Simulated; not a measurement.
# Ta2CS2 MXene monolayer in a perpendicular field

What dipole does a perpendicular field induce in the Ta2CS2 MXene monolayer? A positive field points along +c.

Calculated with an electronic-structure code; plane-wave DFT, PBE-D3(BJ), built-in PAW.

### Step 1. The structure

The cell holds 5 atoms: 2 S, 2 Ta and 1 C. Its edges and angles: a = 3.226 Å, b = 3.226 Å, c = 43.216 Å, α = 90.0°, β = 90.0°, γ = 120.0°. Vacuum lies along c.

### Step 2. Relaxation

The starting cell is a guess, so the in-plane lattice and the atoms are relaxed first, with the slab cut off from its images along the normal.

Input file input.yaml:

```yaml
crystal:
  lattice:
    - [3.22608, 0.0, 0.0]
    - [-1.61304, 2.7938672346, 0.0]
    - [0.0, 0.0, 43.2163980777]
  atoms:
    - { symbol: S, position: [0.3333333333, 0.6666666667, 0.4292352168] }
    - { symbol: Ta, position: [0.6666666667, 0.3333333333, 0.470545319] }
    - { symbol: C, position: [0.0, 0.0, 0.5] }
    - { symbol: Ta, position: [0.3333333333, 0.6666666667, 0.529454681] }
    - { symbol: S, position: [0.6666666667, 0.3333333333, 0.5707647832] }
  periodic: [true, true, false]
kpoints:
  mp_grid: { grid: [12, 12, 1] }
hamiltonian:
  xc: pbe
  dispersion: d3bj
scf:
  occupations: { method: fermi_dirac, width: 0.05 }
  convergence: { dr2_threshold: 1.0e-09 }
relax:
  f_tol: 0.004
  max_steps: 90
  cell: {}
output:
  write_potential: true
  write_density: true
  volumetric_format: npy
```

Command:

```
$ dft run input.yaml --threads 2 --pin off --max-ram 3072MiB --backend cpu --events-out ev --progress --plain --runs-dir out
```

Numbers of over 12 decimals in the logs are rounded to 6 here.

The log of the run:

```text
Warning: relax.cell: scf.convergence.dr2_threshold = 1e-9 eV is looser than the 1.92501461973e-10 eV advised for a relaxation that steers and ends on the stress (1e-10 eV for each atom of the cell: 5, times the square of relax.cell.stress_2d_tol = 0.05 N/m over 16.1 Å (the atoms' height at the walk's start and 5 Å past either face), 3.102e-2 GPa, over a crystal's default 0.05). What an SCF threshold leaves in a stress goes as its square root, and in the free energy as the threshold itself, and one threshold admits the most on a small cell: [figures from the program's tests cut] Set scf.convergence.dr2_threshold to 1.92501461973e-10 eV or tighter. [rest of the remark cut]
Engine: dft, aarch64-unknown-linux-gnu
Pseudopotentials: kind: paw
Pseudopotential: S, paw, valence charge 6, recommended cutoff 420 eV (normal), S.paw
Pseudopotential: Ta, paw, valence charge 13, recommended cutoff 420 eV (normal), Ta.paw
Pseudopotential: C, paw, valence charge 4, recommended cutoff 420 eV (normal), C.paw
Functional definition: PBE
  parameter kappa = 0.804
  parameter beta = 0.066725
  exchange = pbe_x(kappa = kappa, mu = beta*pi^2/3)
  correlation = pbe_c(beta = beta)
Crystal: 5 atoms, lattice volume = 389.520 Å³
Basis set: ecut = 420 eV, 7741 PW (Γ), exchange–correlation on 48×48×600 points (8 copies of the dense FFT grid, shifted against one another)
Bands: 26, of which v1, the nominal top of the filled ones, is band 21 counted from 1 (20 counted from 0)
Symmetry: 12 space group operations
Space group: P-3m1 (ITA 164), of the structure as read, at distance tolerance 7.3e-5 Å
k-points: 19 of 144
Non-local potential: S, projectors of the file, l = 0: 2, l = 1: 2, l = 2: 2
Non-local potential: Ta, projectors of the file, l = 0: 3, l = 1: 2, l = 2: 2, l = 3: 1
Non-local potential: C, projectors of the file, l = 0: 2, l = 1: 2, l = 2: 1
PAW form: soft (Blöchl's): semilocal exchange-correlation on the pseudo side does not see the compensation charge
PAW one-centre angular grid: S, 110 points (default); XC on 64 Gauss nodes
PAW one-centre angular grid: Ta, 590 points (default); XC on 64 Gauss nodes
PAW one-centre angular grid: C, 110 points (default); XC on 64 Gauss nodes
Initial density: superposition of atomic densities (neutral atoms: chi_scale 0, normalization atom), corrected by the library's trained network
Initial wavefunctions: pseudopotential atomic-orbital guess
Functional: x = pbe(κ = 0.804, μ = 0.219515), c = pbe(β = 0.066725)
SCF iter   1: F=—  HF=-21925.524013 eV  |F-HF|=—  |Δ(HF+E_count)|=         —  Δρ=1.76e-3  dr2=6.50e-2  ethr=1.77e-3  ⟨swp⟩=14.1  Hψ=3863  notcnv=0
preconditioner: auto → LDOS  [metal: Δε(μ)=0.069 eV  Ē_g=7.717 eV  σ=0.050 eV  W_gap=0.33  n_scr=24 (ndim 8)  ℏωp=9.6 eV  f_vac=0.770  D(μ)=2.02/eV (n_scr^D=12)  β→1.0]
SCF iter   2: F=—  HF=-21925.524124 eV  |F-HF|=—  |Δ(HF+E_count)|=   1.12e-4  Δρ=6.50e-4  dr2=4.55e-3  ethr=1.55e-4  ⟨swp⟩=4.0  Hψ=1272  notcnv=0  defer=1
SCF iter   3: F=—  HF=-21925.523871 eV  |F-HF|=—  |Δ(HF+E_count)|=   2.53e-4  Δρ=1.90e-4  dr2=4.38e-4  ethr=1.08e-5  ⟨swp⟩=3.3  Hψ=990  notcnv=0  defer=1
SCF iter   4: F=—  HF=-21925.523869 eV  |F-HF|=—  |Δ(HF+E_count)|=   2.16e-6  Δρ=5.66e-5  dr2=1.80e-5  ethr=1.04e-6  ⟨swp⟩=3.5  Hψ=1111  notcnv=0  defer=1
SCF iter   5: F=—  HF=-21925.523877 eV  |F-HF|=—  |Δ(HF+E_count)|=   7.90e-6  Δρ=1.16e-5  dr2=3.07e-7  ethr=4.28e-8  ⟨swp⟩=3.4  Hψ=1158  notcnv=0  defer=1
SCF iter   6: F=—  HF=-21925.523703 eV  |F-HF|=—  |Δ(HF+E_count)|=   1.73e-4  Δρ=2.50e-6  dr2=1.65e-8  ethr=7.31e-10  ⟨swp⟩=3.9  Hψ=1286  notcnv=0  defer=1
SCF iter   7: F=-21925.523703 eV  HF=-21925.523703 eV  |F-HF|=1.26e-8  |Δ(HF+E_count)|=   9.33e-8  Δρ=6.70e-7  dr2=9.13e-10  ethr=2.38e-12  ⟨swp⟩=15.2  Hψ=5021  notcnv=0
SCF 1 converged in 7 iterations: F = -21925.523703 eV  dr2 = 9.13e-10
  greatest PAW one-centre occupation: 0.999 electrons in one spin orbital (limit 2), on the Ta atom at site 3 (counted from 0), in its partial waves of l = 0
relax step   1: F+E_penalty+E_count = -21925.52370336 eV  Δ(F+E_penalty+E_count) = +0.000e0 eV  max|allowed force component| = 1.952e0 eV/Å  Δτ_max = 0.0000 Å  P = -4.967 N/m  Ω = 389.520 Å³  fix = [c, alpha, beta]  reactions: c -0.000 N/m  (7 SCF iters, accepted)
Crystal: 5 atoms, lattice volume = 388.713 Å³
Initial density: handed on by an earlier stage of this run
Initial wavefunctions: those handed on with the density
iter 1 solved again at ethr=7.68e-4 eV; its pass at ethr=3.10e-3 eV (dr2=3.22e-1 eV) is discarded
SCF iter   1: F=—  HF=-21926.018834 eV  |F-HF|=—  |Δ(HF+E_count)|=         —  Δρ=5.85e-3  dr2=3.37e-1  ethr=7.68e-4  ⟨swp⟩=2.6  Hψ=4739  notcnv=0
preconditioner: auto → LDOS  [metal: Δε(μ)=0.057 eV  Ē_g=8.089 eV  σ=0.050 eV  W_gap=0.28  n_scr=24 (ndim 8)  ℏωp=9.6 eV  f_vac=0.782  D(μ)=1.95/eV (n_scr^D=12)  β→1.0]
SCF iter   2: F=—  HF=-21925.987087 eV  |F-HF|=—  |Δ(HF+E_count)|=   3.17e-2  Δρ=2.26e-3  dr2=5.73e-2  ethr=7.68e-4  ⟨swp⟩=4.6  Hψ=1039  notcnv=0
SCF iter   3: F=—  HF=-21925.976100 eV  |F-HF|=—  |Δ(HF+E_count)|=   1.10e-2  Δρ=6.72e-4  dr2=4.73e-3  ethr=1.36e-4  ⟨swp⟩=3.9  Hψ=1182  notcnv=0  defer=2
SCF iter   4: F=—  HF=-21925.975327 eV  |F-HF|=—  |Δ(HF+E_count)|=   7.73e-4  Δρ=1.35e-4  dr2=1.03e-4  ethr=1.13e-5  ⟨swp⟩=3.5  Hψ=1038  notcnv=0
SCF iter   5: F=—  HF=-21925.975358 eV  |F-HF|=—  |Δ(HF+E_count)|=   3.09e-5  Δρ=3.21e-5  dr2=6.05e-6  ethr=2.46e-7  ⟨swp⟩=3.4  Hψ=1182  notcnv=0
SCF iter   6: F=—  HF=-21925.975413 eV  |F-HF|=—  |Δ(HF+E_count)|=   5.49e-5  Δρ=7.93e-6  dr2=1.69e-7  ethr=1.44e-8  ⟨swp⟩=3.5  Hψ=1194  notcnv=0
SCF iter   7: F=—  HF=-21925.975233 eV  |F-HF|=—  |Δ(HF+E_count)|=   1.80e-4  Δρ=2.42e-6  dr2=2.08e-8  ethr=4.02e-10  ⟨swp⟩=3.7  Hψ=1253  notcnv=0
SCF iter   8: F=-21925.975233 eV  HF=-21925.975233 eV  |F-HF|=1.59e-8  |Δ(HF+E_count)|=   2.74e-8  Δρ=5.32e-7  dr2=5.38e-10  ethr=2.38e-12  ⟨swp⟩=13.7  Hψ=5655  notcnv=0
SCF 2 converged in 8 iterations: F = -21925.975233 eV  dr2 = 5.38e-10
relax step   2: F+E_penalty+E_count = -21925.97523318 eV  Δ(F+E_penalty+E_count) = -4.515e-1 eV  max|allowed force component| = 2.724e-1 eV/Å  Δτ_max = 0.1948 Å  P = +2.118 N/m  Ω = 388.713 Å³  energy of the carried Pulay correction = +9.886e-5 eV  fix = [c, alpha, beta]  reactions: c +0.000 N/m  (8 SCF iters, accepted)
Crystal: 5 atoms, lattice volume = 399.568 Å³
Basis set: ecut = 420 eV, 7933 PW (Γ), exchange–correlation on 48×48×600 points (8 copies of the dense FFT grid, shifted against one another)
iter 1 solved again at ethr=3.11e-5 eV; its pass at ethr=3.10e-3 eV (dr2=1.31e-2 eV) is discarded
SCF iter   1: F=—  HF=-21926.000120 eV  |F-HF|=—  |Δ(HF+E_count)|=         —  Δρ=2.20e-3  dr2=1.35e-2  ethr=3.11e-5  ⟨swp⟩=4.4  Hψ=5202  notcnv=0  defer=1
preconditioner: auto → LDOS  [metal: Δε(μ)=0.036 eV  Ē_g=8.103 eV  σ=0.050 eV  W_gap=0.18  n_scr=24 (ndim 8)  ℏωp=9.5 eV  f_vac=0.784  D(μ)=2.02/eV (n_scr^D=12)  β→1.0]
SCF iter   2: F=—  HF=-21925.998079 eV  |F-HF|=—  |Δ(HF+E_count)|=   2.04e-3  Δρ=5.84e-4  dr2=1.27e-3  ethr=3.11e-5  ⟨swp⟩=2.4  Hψ=806  notcnv=0
SCF iter   3: F=—  HF=-21925.997918 eV  |F-HF|=—  |Δ(HF+E_count)|=   1.61e-4  Δρ=1.71e-4  dr2=1.56e-4  ethr=3.03e-6  ⟨swp⟩=4.0  Hψ=1175  notcnv=0
SCF iter   4: F=—  HF=-21925.997879 eV  |F-HF|=—  |Δ(HF+E_count)|=   3.85e-5  Δρ=3.78e-5  dr2=9.33e-6  ethr=3.70e-7  ⟨swp⟩=3.4  Hψ=1096  notcnv=0
SCF iter   5: F=—  HF=-21925.997797 eV  |F-HF|=—  |Δ(HF+E_count)|=   8.20e-5  Δρ=8.44e-6  dr2=4.64e-7  ethr=2.22e-8  ⟨swp⟩=3.5  Hψ=1138  notcnv=0
SCF iter   6: F=—  HF=-21925.997621 eV  |F-HF|=—  |Δ(HF+E_count)|=   1.76e-4  Δρ=2.14e-6  dr2=1.15e-8  ethr=1.10e-9  ⟨swp⟩=3.9  Hψ=1252  notcnv=0
SCF iter   7: F=-21925.997621 eV  HF=-21925.997621 eV  |F-HF|=1.42e-8  |Δ(HF+E_count)|=   9.71e-8  Δρ=5.02e-7  dr2=7.52e-10  ethr=2.38e-12  ⟨swp⟩=15.4  Hψ=5182  notcnv=0
SCF 3 converged in 7 iterations: F = -21925.997621 eV  dr2 = 7.52e-10
relax step   3: F+E_penalty+E_count = -21925.99762116 eV  Δ(F+E_penalty+E_count) = -2.239e-2 eV  max|allowed force component| = 3.433e-1 eV/Å  Δτ_max = 0.0653 Å  P = -0.488 N/m  Ω = 399.568 Å³  energy of the carried Pulay correction = -1.214e-3 eV  fix = [c, alpha, beta]  reactions: c -0.000 N/m  (7 SCF iters, accepted)
[...]
relax step   4: F+E_penalty+E_count = -21926.00346834 eV  Δ(F+E_penalty+E_count) = -5.847e-3 eV  max|allowed force component| = 2.828e-2 eV/Å  Δτ_max = 0.0147 Å  P = +0.082 N/m  Ω = 397.020 Å³  energy of the carried Pulay correction = -9.090e-4 eV  fix = [c, alpha, beta]  reactions: c +0.000 N/m  (7 SCF iters, accepted)
[...]
relax step   5: F+E_penalty+E_count = -21926.00347739 eV  Δ(F+E_penalty+E_count) = -9.054e-6 eV  max|allowed force component| = 3.873e-3 eV/Å  Δτ_max = 0.0008 Å  P = -0.000 N/m  Ω = 397.225 Å³  energy of the carried Pulay correction = -9.336e-4 eV  fix = [c, alpha, beta]  reactions: c -0.000 N/m  (5 SCF iters, accepted)
[...]
relax step   6: F+E_penalty+E_count = -21926.00456984 eV  Δ(F+E_penalty+E_count) = -1.092e-3 eV  max|allowed force component| = 4.133e-3 eV/Å  Δτ_max = 0.0000 Å  P = +0.020 N/m  Ω = 397.225 Å³  fix = [c, alpha, beta]  reactions: c +0.000 N/m  stress off target by 2.02e-2 N/m on what of the cell is left free  SCF on the basis re-selected at this cell (its energy is not comparable with the rows above)  (4 SCF iters)
[...]
relax step   7: F+E_penalty+E_count = -21926.00457039 eV  Δ(F+E_penalty+E_count) = -5.522e-7 eV  max|allowed force component| = 3.611e-4 eV/Å  Δτ_max = 0.0001 Å  P = +0.016 N/m  Ω = 397.225 Å³  fix = [c, alpha, beta]  reactions: c +0.000 N/m  (4 SCF iters, accepted)
iter 1 solved again at ethr=2.25e-7 eV; its pass at ethr=3.10e-3 eV (dr2=9.45e-5 eV) is discarded
SCF iter   1: F=—  HF=-21926.004836 eV  |F-HF|=—  |Δ(HF+E_count)|=         —  Δρ=7.17e-7  dr2=1.72e-9  ethr=2.25e-7  ⟨swp⟩=6.9  Hψ=6700  notcnv=0
eigensolver tolerance schedule: the retry pair's looser diagonalisation over-reported the residual by 54953.38 of it (diagonalisation noise at an unbounded share of the residual, at the tolerance the schedule requests for it); recorded, not acted on — ethr = c·dr2/N_el stays at c = 1.0e-1
SCF iter   2: F=—  HF=-21926.004570 eV  |F-HF|=—  |Δ(HF+E_count)|=   2.66e-4  Δρ=8.93e-7  dr2=3.38e-9  ethr=4.10e-12  ⟨swp⟩=8.2  Hψ=2752  notcnv=0
SCF iter   3: F=-21926.004570 eV  HF=-21926.004570 eV  |F-HF|=3.57e-10  |Δ(HF+E_count)|=   2.30e-9  Δρ=4.12e-7  dr2=4.77e-10  ethr=2.38e-12  ⟨swp⟩=17.2  Hψ=5499  notcnv=0
SCF 8 converged in 3 iterations: F = -21926.004570 eV  dr2 = 4.77e-10
relax step   8: F+E_penalty+E_count = -21926.00457039 eV  Δ(F+E_penalty+E_count) = +2.328e-10 eV  max|allowed force component| = 3.681e-4 eV/Å  Δτ_max = 0.0000 Å  P = +0.016 N/m  Ω = 397.225 Å³  fix = [c, alpha, beta]  reactions: c +0.000 N/m  stress off target by 1.62e-2 N/m on what of the cell is left free  SCF on the basis re-selected at this cell (its energy is not comparable with the rows above)  (3 SCF iters)
basis re-selected at this cell: Δ(F+E_penalty+E_count) = +2.328e-10 eV, ΔP = -0.000 N/m vs the last step (what re-selecting the basis moved, of the pressure what is left beyond the Pulay correction that the steps carried, after the strain that the cell walked since its last selection, with what the two solves' SCF thresholds leave and, on support functions, any second-order correction that the steps lacked; it is no  [...]
WARN: The output density's exchange-correlation potential varies sharply where the density is thin. Do not read a vacuum level from v_tot or v_xc, or from such a field of the output density. On a cell that repeats whose density bears no net charge and no dipole along the vacuum's axis use v_es (v_loc + v_h of the components); under efield.dipole_correction with no amplitude use v_es + v_field, which holds any externa [...]
SCF converged after 3 iterations
Free energy (F): -21926.004570 eV
Harris-Foulkes:  -21926.004570 eV  (|F-HF|=3.57e-10)
Internal energy: -21925.989137 eV  (E = F + TS)
E sigma→0 (E₀):  -21925.996854 eV
Entropy (-TS):   -0.015433 eV (-3.087 meV/atom)
Fermi energy:    -5.342178 eV
--- Per-component energies (eV) ---
  E_band       = -1072.329401
  E_kinetic    = 1037.115670
  E_local      = -152400.583490  (includes V_loc(G=0)·N_el)
  E_nonlocal   = 112.467944
  E_hartree    = 75533.772274
  E_xc         = -681.650020
  E_vxc        = -645.776063  (∫ρ·V_xc dr)
  E_paw        = -18093.225537  (= ΣΔE_a)
  E_vpaw       = -243.096221  (= ΣTr[D̂ρ^β])
  E_aug_tail   = 0.000322  (compensation charges beyond the density's cutoff)
  E_ewald      = 72567.843392
  E_disp       = -1.729693  (pairwise vdW)
  E_smearing   = -0.015433  (= −TS)
  E_closure    = 0.000000  (closes the sum)
  Σ components = -21926.004570   (vs F -21926.004570, Δ=0.00e0)
--- Forces (eV/Å), atoms counted from 1 ---
  atom   1  S     -0.00000000     0.00000000     0.00036812
  atom   2  Ta     0.00000000     0.00000000    -0.00006825
  atom   3  C      0.00000000     0.00000000     0.00000000
  atom   4  Ta     0.00000000    -0.00000000     0.00006825
  atom   5  S      0.00000000    -0.00000000    -0.00036812
  max |Σ_I F_I| component: 1.16e-18 eV/Å
--- 2D stress c σ (N/m, compression-positive) ---
        0.016165      -0.000000       0.000000
        0.000000       0.016165       0.000000
        0.000000       0.000000       0.000000
  P = ½ c Tr σ = 0.0162 N/m
--- Band table (eV; the first three rows and the last of 19) ---
  k-point 0: bands = [... 17 lower, -7.5319, -6.0591, -6.0591, -5.5848, -5.5848, -5.4805, -3.5124, -3.5124, ... 1 higher]
  k-point 1: bands = [... 17 lower, -7.2477, -6.7710, -6.5449, -5.8708, -5.1766, -4.9664, -3.5409, -3.3380, ... 1 higher]
  k-point 2: bands = [... 17 lower, -7.5756, -7.2100, -6.9501, -6.4131, -4.8292, -4.5141, -3.4877, -2.8282, ... 1 higher]
  k-point 18: bands = [... 17 lower, -9.1502, -8.8509, -8.8509, -4.4542, -4.4542, -4.4154, -2.2859, -2.2859, ... 1 higher]
  the weakly bound empty levels are not read free of the cell's end (no_gap_told)
--- Relaxed structure (6 steps of the walk, 6 accepted, 2 SCFs on fresh bases) ---
  F+E_penalty+E_count = -21926.00457039 eV   max|allowed force component| = 3.681e-4 eV/Å   (the final SCF, on the basis selected at the relaxed cell)
  cell:  # Å, volume = 397.2246 Å³
    - [3.257831, 0.0, 0]
    - [-1.628915, 2.821364, 0]
    - [0, 0, 43.2163980777]
  atoms:
    - { symbol: S, position: [0.333333, 0.666667, 0.434925] }
    - { symbol: Ta, position: [0.666667, 0.333333, 0.472575] }
    - { symbol: C, position: [0, 0, 0.5] }
    - { symbol: Ta, position: [0.333333, 0.666667, 0.527425] }
    - { symbol: S, position: [0.666667, 0.333333, 0.565075] }
```

Elapsed: 48 s, on 2 threads of Arm Neoverse V2, shared host; peak memory 0.67 GiB; 95 s of CPU time.

The steps of the relaxation:

```csv
step,energy less that of the first step (eV),largest force component (eV/Å),volume (Å³)
1,0.0000,1.9521,389.52
2,-0.4515,0.2724,388.71
3,-0.4739,0.3433,399.57
4,-0.4798,0.0283,397.02
5,-0.4798,0.0039,397.22
6*,-0.4809,0.0041,397.22
7,-0.4809,0.0004,397.22
8*,-0.4809,0.0004,397.22
```

Relaxation steps marked * repeat the geometry before them on a plane-wave basis chosen anew for their cell, so energy and pressure can jump there.

The run keeps the 12 symmetry operations that it works with, so distortions that break them were not tested.

```csv
cell as run,before,after,change
a (Å),3.226,3.258,+1.0 %
b (Å),3.226,3.258,+1.0 %
```

The atoms that moved most (Å, along periodic axes as changes of fractional coordinates times the final cell, across vacuum about the mean position):

```csv
atom,dx,dy,dz,length
S1,0.000,0.000,0.246,0.246
S5,0.000,0.000,-0.246,0.246
Ta2,0.000,0.000,0.088,0.088
Ta4,0.000,0.000,-0.088,0.088
```

Final coordinates:

```xyz
5
Lattice="3.2578 0.0000 0.0000 -1.6289 2.8214 0.0000 0.0000 0.0000 43.2164" Properties=species:S:1:pos:R:3
S     0.0000    1.8809   18.7959
Ta    1.6289    0.9405   20.4230
C     0.0000    0.0000   21.6082
Ta    0.0000    1.8809   22.7934
S     1.6289    0.9405   24.4205
```

This step gave:

- energy at zero smearing: -21925.9969 eV

The lattice constant a goes from 3.226 to 3.258 Å.

(Continued in part 2 of 2.)

[Logs are printed without paths, hosts, clocks, repeated set-up lines and the standing remarks that a program may print on its own settings, such as how far it seeks lower states.]

[Hosts, paths, dates, database ids (printed as entryN), source tags and the programs' standing remarks are cut or masked in the printed files.]

[Maps of the electrostatic potential energy from the program leave out the sawtooth potential of an applied field or a dipole correction, so their vacuum need not be flat; planar profiles and work functions include it.]
